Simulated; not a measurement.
## Resistivity from frozen vibrations: W(100) with 4 thermally displaced layers, 2x2

Aim: the resistivity of W at 80 K from frozen thermal displacements between perfect leads. The measured value for the pure metal at this temperature is 0.606 µΩ cm (CRC Handbook of Chemistry and Physics, 84th ed., 2003, Electrical Resistivity of Pure Metals).

Main program and level: unnamed code; plane-wave DFT, PBE, PAW files; ballistic transport by layer matching (Landauer), zero bias; PAW set soft_1.

### Step 1. The structure

The cell holds 56 atoms: 56 W. Cell: a = 6.330 Å, b = 6.330 Å, c = 22.154 Å, α = 90.0°, β = 90.0°, γ = 90.0°. It derives from W. Regions: lead, 40 atoms (40 W); scattering region, 16 atoms (16 W). The structure is stacked along c, and the current runs across the ab planes.

### Step 2. With 4 displaced layers

Each atom of 4 layers is moved at random, by amounts drawn from a normal law 0.0249 Å wide in each direction from the Debye model (400 K) at 80 K. The layers about the cell's end stay perfect and serve as the lead. Disorder leaves little or no symmetry, which makes such runs dear. Energies from -0.05 to 0.05 eV in steps of 0.05 eV are too few for the program's thermal sum, so it prints no conductance; for a metal the transmission near the Fermi level serves, at a fraction of the cost.

Contents of input.yaml:

```yaml
crystal:
  lattice:
    - [6.3296, 0.0, 0.0]
    - [0.0, 6.3296, 0.0]
    - [0.0, 0.0, 22.1536]
  atoms:
    - { symbol: W, position: [0.0, 0.0, 0.0357142857] }
    - { symbol: W, position: [0.0, 0.5, 0.0357142857] }
    - { symbol: W, position: [0.5, 0.0, 0.0357142857] }
    - { symbol: W, position: [0.5, 0.5, 0.0357142857] }
    - { symbol: W, position: [0.25, 0.25, 0.1071428571] }
    - { symbol: W, position: [0.25, 0.75, 0.1071428571] }
    - { symbol: W, position: [0.75, 0.25, 0.1071428571] }
    - { symbol: W, position: [0.75, 0.75, 0.1071428571] }
    - { symbol: W, position: [0.0, 0.0, 0.1785714286] }
    - { symbol: W, position: [0.0, 0.5, 0.1785714286] }
    - { symbol: W, position: [0.5, 0.0, 0.1785714286] }
    - { symbol: W, position: [0.5, 0.5, 0.1785714286] }
    - { symbol: W, position: [0.25, 0.25, 0.25] }
    - { symbol: W, position: [0.25, 0.75, 0.25] }
    - { symbol: W, position: [0.75, 0.25, 0.25] }
    - { symbol: W, position: [0.75, 0.75, 0.25] }
    - { symbol: W, position: [0.0, 0.0, 0.3214285714] }
    - { symbol: W, position: [0.0, 0.5, 0.3214285714] }
    - { symbol: W, position: [0.5, 0.0, 0.3214285714] }
    - { symbol: W, position: [0.5, 0.5, 0.3214285714] }
    - { symbol: W, position: [0.2504953019, 0.2494795858, 0.3935779664] }
    - { symbol: W, position: [0.2504132437, 0.747889783, 0.3932641338] }
    - { symbol: W, position: [0.7551369804, 0.2537309326, 0.3920650583] }
    - { symbol: W, position: [0.7450149961, 0.7475446713, 0.392903657] }
    - { symbol: W, position: [0.9908407692, 0.9991380917, 0.4628833874] }
    - { symbol: W, position: [0.9971153045, 0.4978559451, 0.4639297047] }
    - { symbol: W, position: [0.5016215782, 0.0041068792, 0.4641410429] }
    - { symbol: W, position: [0.5053830489, 0.4973795308, 0.4646813541] }
    - { symbol: W, position: [0.2535591322, 0.2503703522, 0.534877445] }
    - { symbol: W, position: [0.2463689532, 0.748196834, 0.5359621249] }
    - { symbol: W, position: [0.7460227081, 0.2491759733, 0.5355350711] }
    - { symbol: W, position: [0.7521306082, 0.7508456286, 0.5361142731] }
    - { symbol: W, position: [0.9974243063, 0.9994893998, 0.6080252556] }
    - { symbol: W, position: [0.0058832256, 0.4950400347, 0.6088468441] }
    - { symbol: W, position: [0.5053019443, 0.0030778997, 0.6074405134] }
    - { symbol: W, position: [0.4987633318, 0.5057437296, 0.609349213] }
    - { symbol: W, position: [0.25, 0.25, 0.6785714286] }
    - { symbol: W, position: [0.25, 0.75, 0.6785714286] }
    - { symbol: W, position: [0.75, 0.25, 0.6785714286] }
    - { symbol: W, position: [0.75, 0.75, 0.6785714286] }
    - { symbol: W, position: [0.0, 0.0, 0.75] }
    - { symbol: W, position: [0.0, 0.5, 0.75] }
    - { symbol: W, position: [0.5, 0.0, 0.75] }
    - { symbol: W, position: [0.5, 0.5, 0.75] }
    - { symbol: W, position: [0.25, 0.25, 0.8214285714] }
    - { symbol: W, position: [0.25, 0.75, 0.8214285714] }
    - { symbol: W, position: [0.75, 0.25, 0.8214285714] }
    - { symbol: W, position: [0.75, 0.75, 0.8214285714] }
    - { symbol: W, position: [0.0, 0.0, 0.8928571429] }
    - { symbol: W, position: [0.0, 0.5, 0.8928571429] }
    - { symbol: W, position: [0.5, 0.0, 0.8928571429] }
    - { symbol: W, position: [0.5, 0.5, 0.8928571429] }
    - { symbol: W, position: [0.25, 0.25, 0.9642857143] }
    - { symbol: W, position: [0.25, 0.75, 0.9642857143] }
    - { symbol: W, position: [0.75, 0.25, 0.9642857143] }
    - { symbol: W, position: [0.75, 0.75, 0.9642857143] }
kpoints:
  mp_grid: { grid: [4, 4, 1] }
hamiltonian:
  xc: pbe
  pseudopotentials: { kind: paw, paw: { folder: soft_1 } }
scf:
  occupations: { method: fermi_dirac, width: 0.1 }
output:
  transmission: { leads: [[0, 4]], kmesh: [8, 8], e_range: [-0.05, 0.05], de: 0.05 }
  write_potential: true
  write_density: true
  volumetric_format: npy
  elf: true
```

The run is started by

```
dft run input.yaml --threads 4 --pin off --max-ram 15360MiB --backend cpu --events-out ev --progress --plain --runs-dir out
```

Numbers of over 12 decimals in the logs are rounded to 6 here.

Output:

```text
Engine: dft, x86_64-unknown-linux-gnu
Pseudopotentials: kind: paw
Pseudopotential: W, paw, valence charge 14, recommended cutoff 420 eV (normal), soft_1/W.paw
Functional definition: PBE
  parameter kappa = 0.804
  parameter beta = 0.066725
  exchange = pbe_x(kappa = kappa, mu = beta*pi^2/3)
  correlation = pbe_c(beta = beta)
Crystal: 56 atoms, lattice volume = 887.558 Å³
Basis set: ecut = 420 eV, 17351 PW (Γ)
Bands: 471, of which v1, the nominal top of the filled ones, is band 392 counted from 1 (391 counted from 0)
Symmetry: 1 space group operations
Space group: P1 (ITA 1), of the structure as read, at distance tolerance 9.6e-5 Å
k-points: 10 of 16 (time reversal used)
Non-local potential: W, projectors of the file, l = 0: 3, l = 1: 2, l = 2: 2, l = 3: 1
PAW form: soft (Blöchl's): semilocal exchange-correlation on the pseudo side does not see the compensation charge
PAW one-centre angular grid: W, 590 points (default); XC on 64 Gauss nodes
Initial density: superposition of atomic densities (chi_scale 0.1, normalization cell)
Initial wavefunctions: pseudopotential atomic-orbital guess
Functional: x = pbe(κ = 0.804, μ = 0.219515), c = pbe(β = 0.066725)
SCF iter   1: F=—  HF=-581622.164974 eV  |F-HF|=—  |Δ(HF+E_count)|=         —  Δρ=6.31e-2  dr2=3.04e1  ethr=3.10e-3  ⟨swp⟩=5.3  Hψ=16996  notcnv=0
preconditioner: auto → Kerker (q_TF=auto, 2.672 Å⁻¹)  [metal: Δε(μ)=0.021 eV  Ē_g=5.404 eV  σ=0.100 eV  W_gap=0.05  n_scr=294 (ndim 8)  ℏωp=22.8 eV  f_vac=0.000  D(μ)=25.71/eV (n_scr^D=188)]
SCF iter   2: F=—  HF=-581614.990230 eV  |F-HF|=—  |Δ(HF+E_count)|=    7.17e0  Δρ=3.77e-2  dr2=1.05e1  ethr=3.10e-3  ⟨swp⟩=2.0  Hψ=6037  notcnv=0  defer=9
SCF iter   3: F=—  HF=-581611.387991 eV  |F-HF|=—  |Δ(HF+E_count)|=    3.60e0  Δρ=2.97e-3  dr2=3.15e-2  ethr=1.34e-3  ⟨swp⟩=2.0  Hψ=8551  notcnv=0  defer=9
SCF iter   4: F=—  HF=-581611.404178 eV  |F-HF|=—  |Δ(HF+E_count)|=   1.62e-2  Δρ=3.01e-4  dr2=3.71e-4  ethr=4.01e-6  ⟨swp⟩=2.7  Hψ=9250  notcnv=0
SCF iter   5: F=—  HF=-581611.404380 eV  |F-HF|=—  |Δ(HF+E_count)|=   2.03e-4  Δρ=4.68e-5  dr2=2.22e-5  ethr=4.74e-8  ⟨swp⟩=2.2  Hψ=7120  notcnv=0
SCF iter   6: F=—  HF=-581611.403642 eV  |F-HF|=—  |Δ(HF+E_count)|=   7.38e-4  Δρ=6.28e-6  dr2=1.82e-6  ethr=2.84e-9  ⟨swp⟩=2.1  Hψ=6175  notcnv=0
SCF iter   7: F=-581611.403642 eV  HF=-581611.403642 eV  |F-HF|=7.31e-8  |Δ(HF+E_count)|=   1.14e-7  Δρ=1.32e-6  dr2=8.11e-8  ethr=1.28e-11  ⟨swp⟩=7.4  Hψ=12540  notcnv=0
SCF 1 converged in 7 iterations: F = -581611.403642 eV  dr2 = 8.11e-8
  greatest PAW one-centre occupation: 0.999 electrons in one spin orbital (limit 2), on the W atom at site 22 (counted from 0), in its partial waves of l = 0
transmission: 99 of 952 steps passed
transmission: 192 of 952 steps passed
[...]
transmission: 952 of 952 steps passed
SCF converged after 7 iterations
Free energy (F): -581611.403642 eV
Harris-Foulkes:  -581611.403642 eV  (|F-HF|=7.31e-8)
Internal energy: -581610.424864 eV  (E = F + TS)
E sigma→0 (E₀):  -581610.914253 eV
Entropy (-TS):   -0.978778 eV (-17.478 meV/atom)
Fermi energy:    22.484682 eV
--- Per-component energies (eV) ---
  E_band       = -4714.462059
  E_kinetic    = 23621.492274
  E_local      = -30324.264375  (includes V_loc(G=0)·N_el)
  E_nonlocal   = -1426.910698
  E_hartree    = 12739.239238
  E_xc         = -14996.409092
  E_vxc        = -12961.805170  (∫ρ·V_xc dr)
  E_paw        = -480360.737743  (= ΣΔE_a)
  E_vpaw       = -9101.469635  (= ΣTr[D̂ρ^β])
  E_aug_tail   = 0.008252  (compensation charges beyond the density's cutoff)
  E_ewald      = -90862.842719
  E_smearing   = -0.978778  (= −TS)
  E_closure    = -0.000000  (closes the sum)
  Σ components = -581611.403642   (vs F -581611.403642, Δ=0.00e0)
--- Band table (eV; the first three rows and the last of 10) ---
  k-point 0: bands = [... 388 lower, 22.4035, 22.4039, 22.4059, 22.4088, 22.5490, 22.5658, 22.5871, 22.5911, ... 75 higher]
  k-point 1: bands = [... 388 lower, 22.1699, 22.1722, 22.3882, 22.3949, 22.4588, 22.4626, 22.5761, 22.5806, ... 75 higher]
  k-point 2: bands = [... 388 lower, 22.4257, 22.4527, 22.4650, 22.4750, 22.7297, 22.7510, 22.8672, 22.8809, ... 75 higher]
  k-point 9: bands = [... 388 lower, 21.7194, 21.7222, 21.7478, 21.7529, 22.5273, 22.5366, 22.5433, 22.5665, ... 75 higher]
--- Transmission ---
  basis      : 349 plane waves across, 28 finite elements along
  points     : 34, standing for a mesh of 8 x 8
  energies   : 3 from -0.050000 to 0.050000 eV about the Fermi level, 0.050000 eV apart; the leads are filled to 0.000000 eV, and channels, transmission and decay are at 0.000000 eV
  crystal 0  : W4, at the sites [0, 4], period 1.5824 Å, over 15.82 Å; its Hamiltonian steps by up to 2.0 meV
    offset         : up to 0.0000 Å between an atom of the period and one for which it stands
    channels       : 5.656250e0 a spin
    conductance    : none, the energies end too early or step too widely for 300 K: set another output.transmission.e_range or a lower de, or, where they end at an eighth of basis.ecutwfc, a higher one
    slowest decay  : 0.0293 /Å at (0.5000, 0.5000)
  junction   : crystal 0 to crystal 0, 0.70 to 21.27 Å
    transmission   : 5.479231e0 a spin
    conductance    : none, the energies end too early or step too widely for 300 K: set another output.transmission.e_range or a lower de, or, where they end at an eighth of basis.ecutwfc, a higher one
```

Elapsed: 6.5 min, on 4 threads of Intel Xeon 6975P-C (Granite Rapids), shared host; peak memory 7.9 GiB; 21 min of CPU time.

Numbers from this step:

```
free energy                                    : -581611.4036 eV
energy at zero smearing                        : -581610.9143 eV
Fermi energy                                   : 22.48 eV
cell area                                      : 40.06 Å²
transmission per spin nearest the Fermi level  : 5.479
open channels per spin nearest the Fermi level : 5.656
step of the lead's potential                   : 2 meV
```

Per spin. Table of transmission, zone mean by energy, zero at the Fermi level:

```csv
energy (eV),"transmission, zone mean"
-0.0500,5.14
0.0000,5.48
0.0500,5.40
```

Per spin. The open channels, zone mean, lead by energy, zero at the Fermi level:

```csv
energy (eV),"open channels, zone mean, lead"
-0.0500,5.28
0.0000,5.66
0.0500,5.53
```

Transmission over k1 and k2. At 0.0000 eV from the Fermi level.

Values, 8 rows by 8 columns:
```
 1.9  1.0  3.0  4.0  6.5  4.0  3.0  1.0
 2.0  3.0  2.0  6.8  9.3  6.8  1.8  3.0
 4.0  4.0  6.9 12.6 13.7 12.4  6.9  4.0
 7.5  6.5  9.4 13.6 13.8 13.6  9.4  6.5
 4.0  4.0  6.9 12.4 13.7 12.6  6.9  4.0
 2.0  3.0  1.8  6.8  9.3  6.8  2.0  3.0
 1.9  1.0  3.0  4.0  6.5  4.0  3.0  1.0
 0.0  2.0  2.0  4.0  7.5  4.0  2.0  2.0
```
Columns: k1 (b1) from -0.5 to 0.375; rows upwards: k2 (b2) from -0.5 to 0.375.

Open channels over k1 and k2. At 0.0000 eV from the Fermi level.

Ten even steps from '_' (0.0) to '@' (14.0):
```
..__::::++::::__
..::..++##++..::
::::++@@@@@@++::
++++##@@@@@@##++
::::++@@@@@@++::
..::..++##++..::
..__::::++::::__
__....::++::....
```
Columns: k1 (b1) from -0.5 to 0.375; rows upwards: k2 (b2) from -0.5 to 0.375.

Valence density in the ca plane at fractional y = 0.000, with atoms of W within 0.2 Å of it. It is the smooth field of the valence electrons, not physical close to the nuclei.

Values in e/Å³, 9 rows by 16 columns, each cell a mean:
```
2.4 2.9 0.3 1.7 3.5 0.4 1.3 4.2 0.6 0.6 4.0 1.1 0.4 3.6 1.7 0.3
0.4 0.4 0.3 0.4 0.5 0.3 0.4 0.6 0.3 0.3 0.5 0.3 0.3 0.5 0.4 0.3
0.3 0.3 0.3 0.3 0.3 0.3 0.3 0.4 0.3 0.3 0.4 0.3 0.3 0.3 0.3 0.3
1.8 2.2 0.3 1.3 2.7 0.4 0.9 3.0 0.5 0.5 3.2 0.9 0.4 2.7 1.2 0.3
3.3 4.0 0.3 2.5 4.7 0.5 1.6 5.3 0.8 0.8 5.3 1.5 0.5 4.8 2.4 0.3
1.1 1.3 0.3 0.8 1.5 0.3 0.6 1.6 0.4 0.4 1.5 0.5 0.3 1.6 0.8 0.3
0.3 0.3 0.3 0.3 0.3 0.3 0.3 0.3 0.3 0.3 0.3 0.3 0.3 0.3 0.3 0.3
0.7 0.8 0.3 0.5 0.9 0.3 0.4 0.8 0.3 0.3 0.9 0.4 0.3 0.9 0.5 0.3
3.0 3.6 0.3 2.2 4.4 0.4 1.4 4.6 0.6 0.7 4.8 1.4 0.5 4.4 2.1 0.3
```
Columns run along c (16.0 Å, from fractional 0.14 to 0.86 of the cell), rows up along a (6.3 Å). Atoms in or near the plane, at fractional coordinates: W at (0.18, 0.00), W at (0.18, 0.50), W at (0.32, 0.00), W at (0.32, 0.50), W at (0.46, 0.99), W at (0.46, 0.50), W at (0.61, 0.00), W at (0.61, 0.51), W at (0.75, 0.00), W at (0.75, 0.50).

Electrostatic potential energy in the ca plane at fractional y = 0.000, with atoms of W within 0.2 Å of it. With pseudopotentials it is smooth inside the atoms' cores, unlike the true potential.

Ten even steps from '0' (-24 eV) to '9' (23 eV), each cell a mean:
```
50001699830002799610003899610004898400016998
73114899963125899841026999841137999731148999
98678999997678999986578999986679999976789999
99999999999999999999999999999999999999999999
99999999999999999999999999999999999999999999
98668999997678999987679999986679999976689999
73114899962125899852126999841137999731148999
50001699830002799720003899610004898400016998
40000599730001699610002899500004898300006997
61002799851003799830015899720026999510027998
86446899985347999975458999974468999864479999
99889999999889999998899999998899999998899999
99999999999999999999999999999999999999999999
99889999998889999999899999998899999998899999
86446899985347999975468999964468999853469999
61002799851003799730015999720016999510027998
40000599730001699610003899500004898300006997
```
Columns run along c (16.0 Å, from fractional 0.14 to 0.86 of the cell; values clipped at the 3rd and 97th percentile), rows up along a (6.3 Å). Atoms in or near the plane, at fractional coordinates: W at (0.18, 0.00), W at (0.18, 0.50), W at (0.32, 0.00), W at (0.32, 0.50), W at (0.46, 0.99), W at (0.46, 0.50), W at (0.61, 0.00), W at (0.61, 0.51), W at (0.75, 0.00), W at (0.75, 0.50).

ELF in the ca plane at fractional y = 0.000, with atoms of W within 0.2 Å of it. It is the smooth field of the valence electrons, not physical close to the nuclei.

Ten even steps from '0' (0.15) to '9' (0.66), each cell a mean:
```
29679124159587133187394042197593151395781340
25875256326873265258872365258862464268742563
41012466531012566421113566421114666310125665
65335655664235655653246655653356656643356556
65335655664235655653246655653246656642356556
41112466531112566521113566421123666311124665
26885256327874255247872365258862464268842563
29669124159487133078495142196593141395781240
39239113058067023076085031194293040481481230
28998135239996145169993254179982362399971451
22332366523332466423332566323322565223323664
53113565652114666641025666631135656531146656
65446655665346655664456655664456556654466556
53113566652014666642125656631135666521135666
23442366423432366422222566323322575234323664
28998135249896144169993253179982252399971451
39239113058067022086194031193183040481481230
```
Columns run along c (16.0 Å, from fractional 0.14 to 0.86 of the cell), rows up along a (6.3 Å). Atoms in or near the plane, at fractional coordinates: W at (0.18, 0.00), W at (0.18, 0.50), W at (0.32, 0.00), W at (0.32, 0.50), W at (0.46, 0.99), W at (0.46, 0.50), W at (0.61, 0.00), W at (0.61, 0.51), W at (0.75, 0.00), W at (0.75, 0.50).

Over the solved energies the transmission per spin lies between 5.14 and 5.48, out of 5.49 channels of the lead on average (up to 5.66).

(Part 1 of 2 ends here.)

[Logs are printed without paths, hosts, clocks, repeated set-up lines and the standing remarks that a program may print on its own settings, such as how far it seeks lower states.]

[Hosts, paths, dates, database ids (printed as entryN), source tags and the programs' standing remarks are cut or masked in the printed files.]
